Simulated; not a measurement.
## Pd(111) / 1 layer Ag(111) / Pd(111): conductance against the set of pseudopotentials

Wanted: the least effort in the set of pseudopotentials that serves for the transmission of Pd(111) / 1 layer Ag(111) / Pd(111).

Calculated with an electronic-structure code; plane-wave DFT, PBE, JTH PAW files; ballistic transport by layer matching (Landauer), zero bias, in the first sound run; inputs show where later runs differ.

This is a report of a sequence of runs, with most program output left out.

### 1. Set-up

The cell holds 9 atoms: 8 Pd and 1 Ag. Cell: a = 2.751 Å, b = 2.751 Å, c = 20.570 Å, α = 90.0°, β = 90.0°, γ = 120.0°. It derives from Pd and Ag. Regions: lead, 8 atoms (8 Pd); films, 1 atom (1 Ag). The structure is stacked along c, and the current runs across the ab planes.

### 2. Rung 1

This rung of a ladder sets the set of pseudopotentials to jth, with a cutoff of 1380 eV. Energies from -0.27 to 0.27 eV in steps of 0.036 eV cover the slope of the Fermi function at 300 K, so the program can form a conductance.

Contents of input.yaml:

```yaml
crystal:
  lattice:
    - [2.7505039575, 0.0, 0.0]
    - [-1.3752519787, 2.3820063004, 0.0]
    - [0.0, 0.0, 20.5696333208]
  atoms:
    - { symbol: Pd, position: [0.0, 0.0, 0.0545896235] }
    - { symbol: Pd, position: [0.3333333333, 0.6666666667, 0.1637688705] }
    - { symbol: Pd, position: [0.6666666667, 0.3333333333, 0.2729481175] }
    - { symbol: Pd, position: [0.0, 0.0, 0.3821273645] }
    - { symbol: Ag, position: [0.3333333333, 0.6666666667, 0.5] }
    - { symbol: Pd, position: [0.6666666667, 0.3333333333, 0.6178726355] }
    - { symbol: Pd, position: [0.0, 0.0, 0.7270518825] }
    - { symbol: Pd, position: [0.3333333333, 0.6666666667, 0.8362311295] }
    - { symbol: Pd, position: [0.6666666667, 0.3333333333, 0.9454103765] }
kpoints:
  mp_grid: { grid: [13, 13, 2] }
hamiltonian:
  xc: pbe
  pseudopotentials: { kind: paw, source: jth }
scf:
  occupations: { method: fermi_dirac, width: 0.1 }
output:
  transmission:
    leads: [[0, 1]]
    kmesh: [20, 20]
    e_range: [-0.27, 0.27]
    de: 0.036
```

Launch:

```bash
dft run input.yaml --threads 4 --pin off --max-ram 8192MiB --backend cpu --events-out ev --progress --plain --runs-dir out
```

Elapsed: 6 min, on 4 threads of Intel Xeon Platinum 8259CL at 2.50GHz (Skylake/Cascade Lake), shared host; peak memory 2.7 GiB.

This step gave:

| Quantity | Value |
| --- | --- |
| free energy | -60566.8372 eV |
| energy at zero smearing | -60566.5999 eV |
| Fermi energy | 22.85 eV |
| cell area | 6.552 Å² |
| step of the lead's potential | 7 meV |
| ballistic conductance of the lead | 1.55e15 S/m² |
| estimated errors of the lead's conductance | 0, 5, 16.4 % (band edges, k-mesh, distance from neutral) |
| lead conductance per cell | 1.307 G₀ |
| conductance of the junction | 5.99e14 S/m² |
| junction conductance per cell | 0.5065 G₀ |
| estimated errors of the junction's conductance | 0.5, 2.2, 9.1, 4.3, 7.2 % (energy step, band edges, k-mesh, leads' steps, distance from neutral) |
| area resistance that the stack adds (contact term taken off, spin by spin) | 1.023 fΩ m² |

Per spin. Transmission, zone mean against energy, zero at the Fermi level:

```
energy (eV)  transmission, zone mean
     -0.270                    0.810
     -0.234                    0.769
     -0.198                    0.748
     -0.162                    0.682
     -0.126                    0.636
     -0.090                    0.582
     -0.054                    0.539
     -0.018                    0.504
      0.018                    0.505
      0.054                    0.478
      0.090                    0.462
      0.126                    0.457
      0.162                    0.452
      0.198                    0.448
      0.234                    0.447
      0.270                    0.449
```

Per spin. The open channels, zone mean, lead by energy, zero at the Fermi level:

```
energy (eV)  open channels, zone mean, lead
     -0.270                            1.88
     -0.234                            2.00
     -0.198                            2.01
     -0.162                            2.15
     -0.126                            1.97
     -0.090                            1.72
     -0.054                            1.53
     -0.018                            1.32
      0.018                            1.29
      0.054                            1.04
      0.090                           0.932
      0.126                           0.887
      0.162                           0.858
      0.198                           0.723
      0.234                           0.618
      0.270                           0.497
```

Transmission over k1 and k2. At -0.0180 eV from the Fermi level (the log's summary may quote the solved energy on the other side of it).

Ten even steps from '0' (0.00) to '9' (1.02):
```
52400220042510011001
24940000049420100010
00499999999400000000
10099999999900110001
22099999999990221001
12099998889999021010
00099988888899900000
20099988777889990021
54499988777788999445
32999998778778999992
55449998877778899944
21200999887778899900
00000099988888899900
10101209999888999902
21001220999999999902
11000110099999999900
00000000049999999940
20100010249400000494
51001100152400220042
35201210253520121025
```
Columns: k1 (b1) from -0.5 to 0.45; rows upwards: k2 (b2) from -0.5 to 0.45.

The lead's potential steps by 7 meV from period to period, small in itself. The program estimates the junction's conductance to 9.1 % from the k-mesh, 7.2 % from the leads' distance from neutral and 4.3 % from their steps.

By hand: 1/G − 1/G_lead = 1/0.5990 − 1/1.546 = 1.02 fΩ m² with G in 10¹⁵ S/m².

### 3. Rung 2, cutoff 1115.67 eV

This rung of a ladder sets the set of pseudopotentials to nc-default, with a cutoff of 1115.67 eV.

This step: plane-wave DFT, PBE, norm-conserving files; ballistic transport by layer matching (Landauer), zero bias.

Edit input.yaml of step 2 so:

```diff
@@ -19,3 +19,3 @@
   xc: pbe
-  pseudopotentials: { kind: paw, source: jth }
+  pseudopotentials: { kind: nc }
 scf:
```

It took 3.7 min on 4 threads; peak memory 2 GiB; 13 min of CPU time.

Numbers from this step:

```yaml
free_energy: -33700.8431 eV
energy_at_zero_smearing: -33700.6053 eV
fermi_energy: 19.55 eV
estimated_errors_of_the_lead_s_conductance: 0, 5, 16.2 % (band edges, k-mesh, distance from neutral)
lead_conductance_per_cell: 1.314 G₀
conductance_of_the_junction: 6.04e14 S/m²
junction_conductance_per_cell: 0.5105 G₀
estimated_errors_of_the_junction_s_conductance: 0.3, 1.3, 9.2, 4.2, 7.3 % (energy step, band edges, k-mesh, leads' steps, distance from neutral)
area_resistance_that_the_stack_adds_contact_term_taken_off_spin_by_spin: 1.013 fΩ m²
```

The conductance of the junction is 6.0e14 S/m², 0.80 % over the 6.0e14 S/m² of the last finished run, within the error estimates, leads' steps apart, of 9.1 and 9.2 %.

### 4. Rung 3, cutoff 1115.67 eV

This rung of a ladder sets the set of pseudopotentials to nc-standard, with a cutoff of 1115.67 eV.

This step: plane-wave DFT, PBE, norm-conserving files (standard); ballistic transport by layer matching (Landauer), zero bias.

Edit input.yaml of step 3 so:

```diff
@@ -19,3 +19,3 @@
   xc: pbe
-  pseudopotentials: { kind: nc }
+  pseudopotentials: { kind: nc, accuracy: standard }
 scf:
```

Elapsed: 3.6 min, on 4 threads; peak memory 1.9 GiB; 13 min of CPU time.

This step gave:

```
free energy                                                                : -33713.2014 eV
energy at zero smearing                                                    : -33712.9633 eV
Fermi energy                                                               : 19.53 eV
lead conductance per cell                                                  : 1.313 G₀
conductance of the junction                                                : 6.03e14 S/m²
junction conductance per cell                                              : 0.5101 G₀
estimated errors of the junction's conductance                             : 0.4, 0, 9.2, 4.2, 7.3 % (energy step, band edges, k-mesh, leads' steps, distance from neutral)
area resistance that the stack adds (contact term taken off, spin by spin) : 1.014 fΩ m²
```

Per spin. Table of transmission, zone mean by energy, zero at the Fermi level:

```
energy (eV)  transmission, zone mean
     -0.270                    0.812
     -0.234                    0.774
     -0.198                    0.752
     -0.162                    0.685
     -0.126                    0.638
     -0.090                    0.584
     -0.054                    0.543
     -0.018                    0.517
      0.018                    0.507
      0.054                    0.478
      0.090                    0.462
      0.126                    0.458
      0.162                    0.453
      0.198                    0.449
      0.234                    0.447
      0.270                    0.452
```

The conductance of the junction is 6.0e14 S/m², 0.088 % under the 6.0e14 S/m² of the last finished run, within the error estimates, leads' steps apart, of 9.2 and 9.2 %.

### 5. Rung 4, cutoff 600 eV

This rung of a ladder sets the set of pseudopotentials to dft, with a cutoff of 600 eV.

This step: plane-wave DFT, PBE, PAW files; ballistic transport by layer matching (Landauer), zero bias.

Edit input.yaml of step 4 so:

```diff
@@ -19,3 +19,3 @@
   xc: pbe
-  pseudopotentials: { kind: nc, accuracy: standard }
+  pseudopotentials: { kind: paw, source: dft }
 scf:
```

The job ended after 82 s (4 threads; peak memory 1.2 GiB; 4 min of CPU time).

This step gave:

| Property | Result |
| --- | --- |
| free energy | -63399.4831 eV |
| energy at zero smearing | -63399.2454 eV |
| Fermi energy | 19.15 eV |
| estimated errors of the lead's conductance | 0, 5, 16.1 % (band edges, k-mesh, distance from neutral) |
| estimated errors of the junction's conductance | 0.5, 0, 9.2, 4.4, 7.2 % (energy step, band edges, k-mesh, leads' steps, distance from neutral) |

Per spin. Transmission, zone mean against energy, zero at the Fermi level:

```
energy (eV)  transmission, zone mean
     -0.270                    0.811
     -0.234                    0.773
     -0.198                    0.750
     -0.162                    0.684
     -0.126                    0.637
     -0.090                    0.584
     -0.054                    0.542
     -0.018                    0.517
      0.018                    0.507
      0.054                    0.478
      0.090                    0.462
      0.126                    0.458
      0.162                    0.453
      0.198                    0.449
      0.234                    0.447
      0.270                    0.452
```

The conductance of the junction is 6.0e14 S/m², 0.0099 % over the 6.0e14 S/m² of the last finished run, within the error estimates, leads' steps apart, of 9.2 and 9.2 %.

### 6. The ladder

Times are for 4 threads of Intel Xeon Platinum 8259CL at 2.50GHz (Skylake/Cascade Lake), shared host. The series side by side:

```
no.         rung  conductance of the junction (S/m²)  area resistance that the stack adds (contact term taken off, spin by spin) (fΩ m²)     time  memory (GiB)
  1          jth                             5.99e14                                                                               1.023    6 min           2.7
  2   nc-default                             6.04e14                                                                               1.013  3.7 min           2.0
  3  nc-standard                             6.03e14                                                                               1.014  3.6 min           1.9
  4       dft                             6.03e14                                                                               1.014     82 s           1.2
```

The runs together. The transmission, zone mean by energy, zero at the Fermi level:

```
energy (eV)    jth  nc-default = nc-standard  dft
     -0.270  0.810                     0.812   0.811
     -0.234  0.769                     0.774   0.773
     -0.198  0.748                     0.752   0.750
     -0.162  0.682                     0.686   0.684
     -0.126  0.636                     0.638   0.637
     -0.090  0.582                     0.585   0.584
     -0.054  0.539                     0.543   0.542
     -0.018  0.504                     0.517   0.517
      0.018  0.505                     0.508   0.507
      0.054  0.478                     0.478   0.478
      0.090  0.462                     0.462   0.462
      0.126  0.457                     0.458   0.458
      0.162  0.452                     0.453   0.453
      0.198  0.448                     0.449   0.449
      0.234  0.447                     0.447   0.447
      0.270  0.449                     0.452   0.452
```

### 7. Results

* conductance, set of pseudopotentials jth: 0.5990×10¹⁵ S/m²
* conductance, set of pseudopotentials nc-default: 0.6038×10¹⁵ S/m²
* conductance, set of pseudopotentials nc-standard: 0.6032×10¹⁵ S/m²
* conductance, set of pseudopotentials dft: 0.6033×10¹⁵ S/m²

In words: Over the ladder the conductance spans 0.80 %. The choices span 0.80 % in the conductance and a factor of 4.4 in time; none of them is the reference. The program's error estimate for the conductance, leads' steps apart, is near 9.2 %. Ag(111) is compressed by 4.8 % in plane to fit Pd(111).

[Logs are printed without paths, hosts, clocks, repeated set-up lines and the standing remarks that a program may print on its own settings, such as how far it seeks lower states.]

[Hosts, paths, dates, database ids (printed as entryN), source tags and the programs' standing remarks are cut or masked in the printed files.]
